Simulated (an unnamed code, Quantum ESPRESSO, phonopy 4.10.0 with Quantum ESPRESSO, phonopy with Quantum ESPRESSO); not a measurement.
**KNbS3 (Pm-3m): what a setting does to phonons from forces**

Aim: how the phonons of KNbS3 (Pm-3m) from displaced cells move with one setting.

Method: DFT LDA, plane waves, GBRV ultrasoft pseudopotentials (first level), in Quantum ESPRESSO 7.5.

The structure was built from a prototype and need not be the compound's stable phase.

### Step 1. Starting point

Symmetry: Pm-3m, No. 221, cubic system. Conventional cell: a = 4.861 Å, b = 4.861 Å, c = 4.861 Å, α = 90.00°, β = 90.00°, γ = 90.00°. Nearest to K lie 12 S at 3.44 Å. Nearest to Nb lie 6 S at 2.43 Å. Nearest to S lie 2 Nb at 2.43 Å and 4 K at 3.44 Å. Farther neighbours and most contacts between anions are not listed.

Coordinates:

```cif
data_structure
_symmetry_space_group_name_H-M 'P 1'
_symmetry_Int_Tables_number 1
_cell_length_a 4.8608
_cell_length_b 4.8608
_cell_length_c 4.8608
_cell_angle_alpha 90.000
_cell_angle_beta 90.000
_cell_angle_gamma 90.000
_cell_volume 114.85
loop_
_atom_site_label
_atom_site_type_symbol
_atom_site_fract_x
_atom_site_fract_y
_atom_site_fract_z
_atom_site_occupancy
K1 K 0.00000 0.00000 0.00000 1
Nb2 Nb 0.50000 0.50000 0.50000 1
S3 S 0.50000 0.50000 0.00000 1
S4 S 0.50000 0.00000 0.50000 1
S5 S 0.00000 0.50000 0.50000 1
```

### Step 2. A first look

A cheap run with smearing and empty bands tells whether the crystal has a gap, which sets the smearing width and the k meshes later on.

This step: DFT LDA, scalar-relativistic, plane waves, PAW; PAW set soft_1 (unnamed code).

The input, input.yaml:

```yaml
crystal:
  lattice:
    - [4.8608, 0.0, 0.0]
    - [0.0, 4.8608, 0.0]
    - [0.0, 0.0, 4.8608]
  atoms:
    - { symbol: K, position: [0.0, 0.0, 0.0] }
    - { symbol: Nb, position: [0.5, 0.5, 0.5] }
    - { symbol: S, position: [0.5, 0.5, 0.0] }
    - { symbol: S, position: [0.5, 0.0, 0.5] }
    - { symbol: S, position: [0.0, 0.5, 0.5] }
kpoints:
  mp_grid: { grid: [4, 4, 4] }
hamiltonian:
  xc: lda
  pseudopotentials: { kind: paw, paw: { folder: soft_1 }, xc_functional: pbe }
scf:
  occupations: { method: gaussian, width: 0.1 }
output:
  forces: true
  stress: true
  eigenvalues: true
```

Run with:

```
$ dft run input.yaml --threads 4 --pin off --max-ram 9216MiB --backend cpu --events-out ev --progress --plain --runs-dir out
```

Numbers of over 12 decimals in the logs are rounded to 6 here.

The program printed:

```text
Engine: dft, aarch64-unknown-linux-gnu
Pseudopotentials: kind: paw
Pseudopotential: K, paw, valence charge 9, recommended cutoff 420 eV (normal), soft_1/K.paw
Pseudopotential: Nb, paw, valence charge 13, recommended cutoff 420 eV (normal), soft_1/Nb.paw
Pseudopotential: S, paw, valence charge 6, recommended cutoff 420 eV (normal), soft_1/S.paw
Functional definition: SPW92
  exchange = slater_x
  correlation = pw_c
Crystal: 5 atoms, lattice volume = 114.848 Å³
Basis set: ecut = 420 eV, 2205 PW (Γ)
Bands: 25, of which v1, the nominal top of the filled ones, is band 20 counted from 1 (19 counted from 0)
Symmetry: 48 space group operations
Space group: Pm-3m (ITA 221), of the structure as read, at distance tolerance 4.9e-5 Å
k-points: 10 of 64
Non-local potential: K, projectors of the file, l = 0: 3, l = 1: 2, l = 2: 2
Non-local potential: Nb, projectors of the file, l = 0: 3, l = 1: 2, l = 2: 2, l = 3: 1
[...]
--- Forces (eV/Å), atoms counted from 1 ---
  atom   1  K      0.00000000    -0.00000000    -0.00000000
  atom   2  Nb     0.00000000    -0.00000000    -0.00000000
  atom   3  S     -0.00000000    -0.00000000     0.00000000
  atom   4  S     -0.00000000     0.00000000     0.00000000
  atom   5  S      0.00000000    -0.00000000     0.00000000
  max |Σ_I F_I| component: 4.63e-29 eV/Å
--- Stress (GPa, compression-positive) ---
       -4.602006       0.000000      -0.000000
        0.000000      -4.602006       0.000000
        0.000000       0.000000      -4.602006
  P = ⅓ Tr σ = -4.6020 GPa (-46.020 kbar)
--- Band table (eV; the first three rows and the last of 10) ---
  k-point 0: bands = [... 16 lower, 5.2998, 5.8168, 5.8168, 5.8168, 5.9831, 5.9831, 5.9831, 7.9367, ... 1 higher]
  k-point 1: bands = [... 16 lower, 4.6685, 5.0108, 5.7293, 5.7293, 5.8475, 7.4431, 7.4431, 7.9654, ... 1 higher]
  k-point 2: bands = [... 16 lower, 4.0343, 4.7619, 5.6989, 5.6989, 5.8790, 7.9853, 8.4517, 8.4517, ... 1 higher]
  k-point 9: bands = [... 16 lower, 2.2409, 6.6188, 6.6188, 6.6188, 8.8389, 8.8389, 8.8389, 10.5895, ... 1 higher]
[key lines of the parts left out:]
SCF converged after 8 iterations
Free energy (F): -8552.571275 eV
Fermi energy:    6.285851 eV
```

Elapsed: 1.1 s, on 4 threads of Arm Neoverse V2, shared host; peak memory 0.35 GiB.

Numbers from this step:

```yaml
pressure: -4.602 GPa
volume_per_atom: 22.97 Å³
gap_on_the_k_mesh: 0 eV
```

No gap opens on this mesh, so smearing is kept; the start stands at -4.6 GPa.

### Step 3. The level's own cell, Quantum ESPRESSO LDA

A level has its own equilibrium cell, which is sought here. Plane waves with GBRV ultrasoft potentials: the basis doesn't move with the atoms and converges with the cutoff.

This step: DFT LDA, plane waves, GBRV ultrasoft pseudopotentials (Quantum ESPRESSO 7.5).

The input, relax.py:

```python
import os
import numpy as np
from ase.io import read, write
from ase.calculators.espresso import Espresso, EspressoProfile
from ase.constraints import FixSymmetry
from ase.optimize import BFGS
from ase.filters import FrechetCellFilter

def calculator(label):
    return Espresso(profile=EspressoProfile(command='mpirun -n 4 pw.x -nk 4', pseudo_dir=os.path.abspath('pseudo')), directory=label,
                    pseudopotentials={'K': 'K.upf', 'Nb': 'Nb.upf', 'S': 'S.upf'}, kpts=(8, 8, 8),
                    input_data=dict(ecutwfc=70.0, ecutrho=420.0, occupations='smearing', smearing='fd', degauss=0.00735, conv_thr=1e-10,
                                    mixing_beta=0.7, electron_maxstep=200, tprnfor=True, tstress=True))

atoms = read('POSCAR')
atoms.set_constraint(FixSymmetry(atoms, symprec=1e-3))
atoms.calc = calculator('relax')
opt = BFGS(FrechetCellFilter(atoms), trajectory='relax.traj')
if not opt.run(fmax=0.002, steps=80):
    raise RuntimeError('relaxation not converged')
print('cell', atoms.cell.cellpar().round(4), 'volume per atom', round(atoms.get_volume() / len(atoms), 4))
```

The input, POSCAR:

```
K  Nb S 
 1.0000000000000000
     4.8608000000000002    0.0000000000000000    0.0000000000000000
     0.0000000000000000    4.8608000000000002    0.0000000000000000
     0.0000000000000000    0.0000000000000000    4.8608000000000002
 K   Nb  S  
   1   1   3
Direct
  0.0000000000000000  0.0000000000000000  0.0000000000000000
  0.5000000000000000  0.5000000000000000  0.5000000000000000
  0.5000000000000000  0.5000000000000000  0.0000000000000000
  0.5000000000000000  0.0000000000000000  0.5000000000000000
  0.0000000000000000  0.5000000000000000  0.5000000000000000
```

Run with:

```
$ python relax.py
```

The program printed:

```text

```

The run was cut off at its time limit.

No relaxed cell came of it, so the runs below take the starting cell.

### Step 4. Displaced cells, cutoff 16 Ry

At the zone centre all cells move alike, so single atoms of the unit cell are moved, by 0.02 Å along the few directions that symmetry leaves unlike. No relaxation ended before, so this is the starting cell.

The input, forces.py:

```python
import os
import numpy as np
from ase.io import read, write
from ase.calculators.espresso import Espresso, EspressoProfile
from glob import glob

def calculator(label):
    return Espresso(profile=EspressoProfile(command='mpirun -n 4 pw.x -nk 4', pseudo_dir=os.path.abspath('pseudo')), directory=label,
                    pseudopotentials={'K': 'K.upf', 'Nb': 'Nb.upf', 'S': 'S.upf'}, kpts=(8, 8, 8),
                    input_data=dict(ecutwfc=16.0, ecutrho=96.0, occupations='smearing', smearing='fd', degauss=0.00735, conv_thr=1e-10,
                                    mixing_beta=0.7, electron_maxstep=200, tprnfor=True, tstress=False))

forces = []
for name in sorted(glob('POSCAR-*')):
    atoms = read(name, format='vasp')
    atoms.calc = calculator(name.replace('POSCAR', 'disp'))
    forces.append(atoms.get_forces())
    print(name, 'energy', round(atoms.get_potential_energy(), 6), 'eV  largest force', round(float(abs(forces[-1]).max()), 5), 'eV/A', flush=True)
np.save('forces.npy', np.array(forces))
```

POSCAR is that of step 3.

The input, displace.py:

```python
import phonopy
from phonopy.interface.calculator import read_crystal_structure, write_supercells_with_displacements

cell, info = read_crystal_structure('POSCAR', interface_mode='vasp')
ph = phonopy.Phonopy(cell, supercell_matrix=[1, 1, 1], primitive_matrix='P')
ph.generate_displacements(distance=0.02)
write_supercells_with_displacements('vasp', ph.supercell, ph.supercells_with_displacements)
ph.save('phonopy_disp.yaml')
print(len(ph.supercells_with_displacements), 'displaced supercells of', len(ph.supercell), 'atoms')
```

Run with:

```
$ python displace.py
$ python forces.py
```

The program printed:

```text
POSCAR-001 energy -3368.411659 eV  largest force 0.01472 eV/A
POSCAR-002 energy -3368.411708 eV  largest force 0.03075 eV/A
POSCAR-003 energy -3368.410885 eV  largest force 0.11082 eV/A
```

The largest force components lie between 0.015 and 0.11 eV/Å.

### Step 5. From forces to phonons, cutoff 16 Ry

Forces over shifts give the constants, symmetry fills in the rest, and the drift of the forces is removed so that the acoustic modes vanish at Γ.

The input, phonons.py:

```python
import numpy as np
import phonopy

ph = phonopy.load('phonopy_disp.yaml', produce_fc=False, is_nac=False)
f = np.load('forces.npy')
ph.forces = f - f.mean(axis=1, keepdims=True)
ph.produce_force_constants()
ph.symmetrize_force_constants()
ph.run_qpoints([[0, 0, 0]])
print('THz', np.round(ph.qpoints.frequencies[0], 3))
ph.set_irreps([0, 0, 0], degeneracy_tolerance=0.05)
ph.show_irreps()
```

Run with:

```
$ python phonons.py
```

The program printed:

```text
THz [-0.    -0.    -0.     1.275  1.275  1.275  2.46   2.46   2.46   3.693
  3.693  3.693  8.928  8.928  8.928]

-------------------------------
  Irreducible representations
-------------------------------
q-point: [0. 0. 0.]
Point group: m-3m
Point group at q-point: m-3m

Original rotation matrices:

     1         2         3         4         5         6
 --------  --------  --------  --------  --------  --------
  1  0  0  -1  0  0   0 -1  0   0  1  0  -1  0  0   1  0  0
  0  1  0   0 -1  0   1  0  0  -1  0  0   0 -1  0   0  1  0
  0  0  1   0  0 -1   0  0  1   0  0 -1   0  0  1   0  0 -1

     7         8         9        10        11        12
 --------  --------  --------  --------  --------  --------
  0  1  0   0 -1  0   1  0  0  -1  0  0   0 -1  0   0  1  0
 -1  0  0   1  0  0   0 -1  0   0  1  0  -1  0  0   1  0  0
  0  0  1   0  0 -1   0  0 -1   0  0  1   0  0 -1   0  0  1

    13        14        15        16        17        18
 --------  --------  --------  --------  --------  --------
 -1  0  0   1  0  0   0  1  0   0 -1  0   0  0  1   0  0 -1
  0  1  0   0 -1  0   1  0  0  -1  0  0   1  0  0  -1  0  0
  0  0 -1   0  0  1   0  0 -1   0  0  1   0  1  0   0 -1  0

    19        20        21        22        23        24
 --------  --------  --------  --------  --------  --------
  0  0  1   0  0 -1   0  0  1   0  0 -1   0  0  1   0  0 -1
  0 -1  0   0  1  0  -1  0  0   1  0  0   0  1  0   0 -1  0
  1  0  0  -1  0  0   0 -1  0   0  1  0  -1  0  0   1  0  0

    25        26        27        28        29        30
 --------  --------  --------  --------  --------  --------
  0  0 -1   0  0  1   0  0 -1   0  0  1   0  0 -1   0  0  1
  1  0  0  -1  0  0   0 -1  0   0  1  0  -1  0  0   1  0  0
  0 -1  0   0  1  0  -1  0  0   1  0  0   0  1  0   0 -1  0

    31        32        33        34        35        36
 --------  --------  --------  --------  --------  --------
  0  0 -1   0  0  1   0  1  0   0 -1  0   1  0  0  -1  0  0
[...]
37        38        39        40        41        42
 --------  --------  --------  --------  --------  --------
[...]
43        44        45        46        47        48
 --------  --------  --------  --------  --------  --------
[...]
Transformation matrix:

 1.000  0.000  0.000
 0.000  1.000  0.000
 0.000  0.000  1.000

Rotation matrices after transformation matrix:

     E         i        C4        S4       C4^2       sgh
 --------  --------  --------  --------  --------  --------
[...]
C4        S4       C4^2       sgh       C2        sgd
 --------  --------  --------  --------  --------  --------
[...]
C4^2       sgh       C2        sgd       C3        S6
 --------  --------  --------  --------  --------  --------
[...]
C2        sgd       C3        S6        C4        S4
 --------  --------  --------  --------  --------  --------
[...]
C3        S6        C2        sgd       C3        S6
 --------  --------  --------  --------  --------  --------
[...]
C4        S4        C3        S6        C4        S4
 --------  --------  --------  --------  --------  --------
[...]
0  1  0   0 -1  0   0  0  1   0  0 -1   0  0  1   0  0 -1
  1  0  0  -1  0  0   1  0  0  -1  0  0   0 -1  0   0  1  0

    C3        S6        C2        sgd       C3        S6
 --------  --------  --------  --------  --------  --------
  0 -1  0   0  1  0  -1  0  0   1  0  0   0 -1  0   0  1  0
  0  0  1   0  0 -1   0  0  1   0  0 -1   0  0 -1   0  0  1
 -1  0  0   1  0  0   0  1  0   0 -1  0   1  0  0  -1  0  0

    C2        sgd       C3        S6        C4        S4
 --------  --------  --------  --------  --------  --------
 -1  0  0   1  0  0   0  1  0   0 -1  0   1  0  0  -1  0  0
  0  0 -1   0  0  1   0  0 -1   0  0  1   0  0 -1   0  0  1
  0 -1  0   0  1  0  -1  0  0   1  0  0   0  1  0   0 -1  0

Character table:

  1 (  -0.000): T1u
    ( 3,   0.0) ( 3, 180.0) ( 1,   0.0) ( 1, 180.0) ( 1, 180.0) ( 1,   0.0)
    ( 1,   0.0) ( 1, 180.0) ( 1, 180.0) ( 1,   0.0) ( 1, 180.0) ( 1,   0.0)
    ( 1, 180.0) ( 1,   0.0) ( 1, 180.0) ( 1,   0.0) ( 0,   0.0) ( 0,   0.0)
    ( 1, 180.0) ( 1,   0.0) ( 0,   0.0) ( 0,   0.0) ( 1,   0.0) ( 1, 180.0)
    ( 0,   0.0) ( 0,   0.0) ( 1, 180.0) ( 1,   0.0) ( 0,   0.0) ( 0,   0.0)
    ( 1,   0.0) ( 1, 180.0) ( 0,   0.0) ( 0,   0.0) ( 1,   0.0) ( 1, 180.0)
    ( 0,   0.0) ( 0,   0.0) ( 1, 180.0) ( 1,   0.0) ( 0,   0.0) ( 0,   0.0)
    ( 1, 180.0) ( 1,   0.0) ( 0,   0.0) ( 0,   0.0) ( 1,   0.0) ( 1, 180.0)

  4 (   1.275): T1u
    ( 3,   0.0) ( 3, 180.0) ( 1,   0.0) ( 1, 180.0) ( 1, 180.0) ( 1,   0.0)
    ( 1,   0.0) ( 1, 180.0) ( 1, 180.0) ( 1,   0.0) ( 1, 180.0) ( 1,   0.0)
    ( 1, 180.0) ( 1,   0.0) ( 1, 180.0) ( 1,   0.0) ( 0,   0.0) ( 0,   0.0)
    ( 1, 180.0) ( 1,   0.0) ( 0,   0.0) ( 0,   0.0) ( 1,   0.0) ( 1, 180.0)
    ( 0,   0.0) ( 0,   0.0) ( 1, 180.0) ( 1,   0.0) ( 0,   0.0) ( 0,   0.0)
    ( 1,   0.0) ( 1, 180.0) ( 0,   0.0) ( 0,   0.0) ( 1,   0.0) ( 1, 180.0)
    ( 0,   0.0) ( 0,   0.0) ( 1, 180.0) ( 1,   0.0) ( 0,   0.0) ( 0,   0.0)
    ( 1, 180.0) ( 1,   0.0) ( 0,   0.0) ( 0,   0.0) ( 1,   0.0) ( 1, 180.0)

  7 (   2.460): T1u
[...]
10 (   3.693): T2u
[...]
13 (   8.928): T1u
    ( 3,   0.0) ( 3, 180.0) ( 1,   0.0) ( 1, 180.0) ( 1, 180.0) ( 1,   0.0)
    ( 1,   0.0) ( 1, 180.0) ( 1, 180.0) ( 1,   0.0) ( 1, 180.0) ( 1,   0.0)
    ( 1, 180.0) ( 1,   0.0) ( 1, 180.0) ( 1,   0.0) ( 0,   0.0) ( 0,   0.0)
    ( 1, 180.0) ( 1,   0.0) ( 0,   0.0) ( 0,   0.0) ( 1,   0.0) ( 1, 180.0)
    ( 0,   0.0) ( 0,   0.0) ( 1, 180.0) ( 1,   0.0) ( 0,   0.0) ( 0,   0.0)
    ( 1,   0.0) ( 1, 180.0) ( 0,   0.0) ( 0,   0.0) ( 1,   0.0) ( 1, 180.0)
    ( 0,   0.0) ( 0,   0.0) ( 1, 180.0) ( 1,   0.0) ( 0,   0.0) ( 0,   0.0)
    ( 1, 180.0) ( 1,   0.0) ( 0,   0.0) ( 0,   0.0) ( 1,   0.0) ( 1, 180.0)
```

Numbers from this step:

- highest optical zone-centre mode (no LO-TO term): 297.8 cm⁻¹
- lowest optical zone-centre mode: 42.54 cm⁻¹

No LO-TO term; unit eigenvectors of the mass-weighted matrix. The modes at Γ (shares of kinetic energy by element, %):

| mode | frequency (cm⁻¹) | symmetry | K % | Nb % | S % |
| --- | --- | --- | --- | --- | --- |
| 1 | 0.0 | T1u | 17 | 41 | 42 |
| 2 | 0.0 | T1u | 17 | 41 | 42 |
| 3 | 0.0 | T1u | 17 | 41 | 42 |
| 4 | 42.5 | T1u | 12 | 58 | 30 |
| 5 | 42.5 | T1u | 12 | 58 | 30 |
| 6 | 42.5 | T1u | 12 | 58 | 30 |
| 7 | 82.0 | T1u | 71 | 0 | 29 |
| 8 | 82.0 | T1u | 71 | 0 | 29 |
| 9 | 82.0 | T1u | 71 | 0 | 29 |
| 10 | 123.2 | T2u | 0 | 0 | 100 |
| 11 | 123.2 | T2u | 0 | 0 | 100 |
| 12 | 123.2 | T2u | 0 | 0 | 100 |
| 13 | 297.8 | T1u | 0 | 1 | 99 |
| 14 | 297.8 | T1u | 0 | 1 | 99 |
| 15 | 297.8 | T1u | 0 | 1 | 99 |

Displacements in mode 6 (42.5 cm⁻¹), the largest set to 1:
```
K1   0.08 -0.20 -0.69
Nb2 -0.11  0.28  1.00
S3   0.09 -0.23 -0.46
S4   0.09 -0.13 -0.80
S5   0.05 -0.23 -0.80
```

Displacements in mode 12 (123.2 cm⁻¹), the largest set to 1:
```
K1   0.00  0.00  0.00
Nb2  0.00  0.00  0.00
S3   0.00 -0.06  0.00
S4   0.00  0.00 -1.00
S5   0.00  0.06  1.00
```

The lowest optical mode at Γ lies at 43 cm⁻¹.

### Step 6. Displaced cells, cutoff 24 Ry

The cutoff sets the plane-wave basis or, with atomic orbitals, the real-space grid on which the energy ripples as atoms move; second derivatives magnify both errors, so it is scanned. No relaxation ended before, so this is the starting cell.

Edit forces.py of step 4 so:

```diff
@@ -9,3 +9,3 @@
                     pseudopotentials={'K': 'K.upf', 'Nb': 'Nb.upf', 'S': 'S.upf'}, kpts=(8, 8, 8),
-                    input_data=dict(ecutwfc=16.0, ecutrho=96.0, occupations='smearing', smearing='fd', degauss=0.00735, conv_thr=1e-10,
+                    input_data=dict(ecutwfc=24.0, ecutrho=144.0, occupations='smearing', smearing='fd', degauss=0.00735, conv_thr=1e-10,
                                     mixing_beta=0.7, electron_maxstep=200, tprnfor=True, tstress=False))
```

POSCAR is that of step 4.

displace.py is that of step 4.

Run with:

```
$ python displace.py
$ python forces.py
```

The program printed:

```text
POSCAR-001 energy -3369.421142 eV  largest force 0.01453 eV/A
POSCAR-002 energy -3369.421042 eV  largest force 0.03889 eV/A
POSCAR-003 energy -3369.420173 eV  largest force 0.11471 eV/A
```

Hardware: 4 MPI ranks.

The largest force components lie between 0.015 and 0.11 eV/Å.

### Step 7. Force constants by phonopy, cutoff 24 Ry

phonons.py is that of step 5.

Run with:

```
$ python phonons.py
```

The program printed:

```text
THz [-0.    -0.     0.     1.788  1.788  1.788  2.67   2.67   2.67   3.793
  3.793  3.793  9.003  9.003  9.003]

-------------------------------
  Irreducible representations
-------------------------------
q-point: [0. 0. 0.]
Point group: m-3m
Point group at q-point: m-3m

Original rotation matrices:

     1         2         3         4         5         6
 --------  --------  --------  --------  --------  --------
  1  0  0  -1  0  0   0 -1  0   0  1  0  -1  0  0   1  0  0
  0  1  0   0 -1  0   1  0  0  -1  0  0   0 -1  0   0  1  0
  0  0  1   0  0 -1   0  0  1   0  0 -1   0  0  1   0  0 -1

     7         8         9        10        11        12
 --------  --------  --------  --------  --------  --------
[...]
13        14        15        16        17        18
 --------  --------  --------  --------  --------  --------
[...]
37        38        39        40        41        42
[...]
43        44        45        46        47        48
[...]
Transformation matrix:

 1.000  0.000  0.000
 0.000  1.000  0.000
[...]
C2        sgd       C3        S6        C4        S4
[...]
C3        S6        C2        sgd       C3        S6
[...]
C4        S4        C3        S6        C4        S4
[...]
C3        S6        C2        sgd       C3        S6
 --------  --------  --------  --------  --------  --------
[...]
C2        sgd       C3        S6        C4        S4
 --------  --------  --------  --------  --------  --------
[...]
0  0 -1   0  0  1   0  0 -1   0  0  1   0  0 -1   0  0  1
  0 -1  0   0  1  0  -1  0  0   1  0  0   0  1  0   0 -1  0

Character table:

  1 (  -0.000): T1u
    ( 3,   0.0) ( 3, 180.0) ( 1,   0.0) ( 1, 180.0) ( 1, 180.0) ( 1,   0.0)
    ( 1,   0.0) ( 1, 180.0) ( 1, 180.0) ( 1,   0.0) ( 1, 180.0) ( 1,   0.0)
    ( 1, 180.0) ( 1,   0.0) ( 1, 180.0) ( 1,   0.0) ( 0,   0.0) ( 0,   0.0)
[...]
4 (   1.788): T1u
[...]
7 (   2.670): T1u
[...]
10 (   3.793): T2u
[...]
13 (   9.003): T1u
[...]
( 0,   0.0) ( 0,   0.0) ( 1, 180.0) ( 1,   0.0) ( 0,   0.0) ( 0,   0.0)
    ( 1, 180.0) ( 1,   0.0) ( 0,   0.0) ( 0,   0.0) ( 1,   0.0) ( 1, 180.0)
```

The highest optical mode goes from 297.8 cm⁻¹ in the first run to 300.3 cm⁻¹ in the same cell.

### Step 8. The two compared: Quantum ESPRESSO LDA GBRV ultrasoft 16 and Quantum ESPRESSO LDA GBRV ultrasoft 24

Both runs label their modes, so like is set beside like.

Worked out from the results:

* root-mean-square difference: 9.47 cm⁻¹
* largest difference: 17.09 cm⁻¹

Optical modes, paired by symmetry label. Frequencies side by side, by row:

| q (reciprocal lattice) | mode | Quantum ESPRESSO LDA GBRV ultrasoft 16 (cm⁻¹) | Quantum ESPRESSO LDA GBRV ultrasoft 24 (cm⁻¹) |
| --- | --- | --- | --- |
| 0 0 0 | 4 | 42.54 | 59.63 |
| 0 0 0 | 5 | 42.54 | 59.63 |
| 0 0 0 | 6 | 42.54 | 59.63 |
| 0 0 0 | 7 | 82.05 | 89.07 |
| 0 0 0 | 8 | 82.05 | 89.07 |
| 0 0 0 | 9 | 82.05 | 89.07 |
| 0 0 0 | 10 | 123.2 | 126.5 |
| 0 0 0 | 11 | 123.2 | 126.5 |
| 0 0 0 | 12 | 123.2 | 126.5 |
| 0 0 0 | 13 | 297.8 | 300.3 |
| 0 0 0 | 14 | 297.8 | 300.3 |
| 0 0 0 | 15 | 297.8 | 300.3 |

The largest difference on the solved modes is 17.1 cm⁻¹, 5.7 % of the first level's highest frequency, on a mode that goes from 43 to 60 cm⁻¹.

(Continued in part 2 of 2.)

[Host names and launcher messages were left out of these logs when they were recorded.]

[Logs are printed without paths, hosts, clocks, repeated set-up lines and the standing remarks that a program may print on its own settings, such as how far it seeks lower states.]

[Hosts, paths, dates, database ids (printed as entryN), source tags and the programs' standing remarks are cut or masked in the printed files.]
